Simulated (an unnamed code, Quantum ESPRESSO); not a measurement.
## (Ga1-xAlx)2O3 corundum: cell size against composition

Does the cell follow a straight line between the end members?

Calculated with Quantum ESPRESSO 7.5, PBEsol, GBRV 1.5 ultrasoft potentials, cutoff 680 eV, Fermi–Dirac smearing 0.02 eV, k-mesh 6×6×6, no spin polarisation, no spin-orbit coupling in one row; meshes follow the cell at fixed spacing.

Each composition is one ordered cell of the corundum structure with 4 sites to fill (x is the share of Al on the Ga sites), chosen so that its near-neighbour pairs are as close to random as the cell allows, with cell and atoms relaxed. The cell at x = 0.25: a = 5.2858 Å, b = 5.2858 Å, c = 5.2858 Å, α = 55.82°, β = 55.82°, γ = 55.82°.

```
   x  formula  space group  volume for each atom (Å³)
   0    Ga2O3         R-3c                      9.729
0.25  AlGa3O6           R3                      9.431
0.75  Al3GaO6           R3                      8.859
   1    Al2O3         R-3c                      8.583
```

**Question.** Fit the trend and give the value at x = 0.5, a row left out above.

The law is y = (1 − x) y0 + x y1 − b x(1 − x). With w = x(1 − x) and δ the distance of each inner row from the straight line, b = −Σδw/Σw².

```csv
x,w,δ
0.25,0.1875,−0.012
0.75,0.1875,−0.011
```

Σδw = −0.004125 and Σw² = 0.07031, so b = 0.059 Å³. At x = 0.5 the law gives 9.141 Å³. The run itself gives 9.154 Å³, so the estimate misses by 0.013 Å³, more than the largest misfit of the fitted rows (0.000 Å³).

At x = 0.5 the bowing term is 0.16 % of the value there, against 11.8 % between the ends, so the straight line holds well.

At least one end member isn't in its most stable structure here.

One small ordered cell stands for each composition, so a random alloy may differ.

The same fit over all rows at other levels or in other programs gives b = 0.039 Å³ with PBEsol (unnamed code).

Measured cost of this study's runs, whether or not they are used above (PBEsol, 10 atoms), on shared hosts:

| program | run | formula | k-mesh | cutoff | hardware | wall time |
| --- | --- | --- | --- | --- | --- | --- |
| unnamed code | cell relaxation and bands | Ga2O3 | 6×6×6 | 600 eV | 4 threads of AMD EPYC 9B14 (Zen 4) | 18 s |
| unnamed code | cell relaxation and bands | AlGa3O6 | 6×6×6 | 600 eV | 4 threads of Arm Neoverse V1 | 63 s |
| unnamed code | cell relaxation and bands | AlGaO3 | 6×6×6 | 600 eV | 4 threads of Arm Neoverse V1 | 44 s |
| unnamed code | cell relaxation and bands | Al3GaO6 | 7×7×7 | 600 eV | 4 threads of Arm Neoverse V2 | 65 s |
| unnamed code | cell relaxation and bands | Al2O3 | 7×7×7 | 600 eV | 4 threads of Arm Neoverse N1 | 34 s |

[Logs are printed without paths, hosts, clocks, repeated set-up lines and the standing remarks that a program may print on its own settings, such as how far it seeks lower states.]
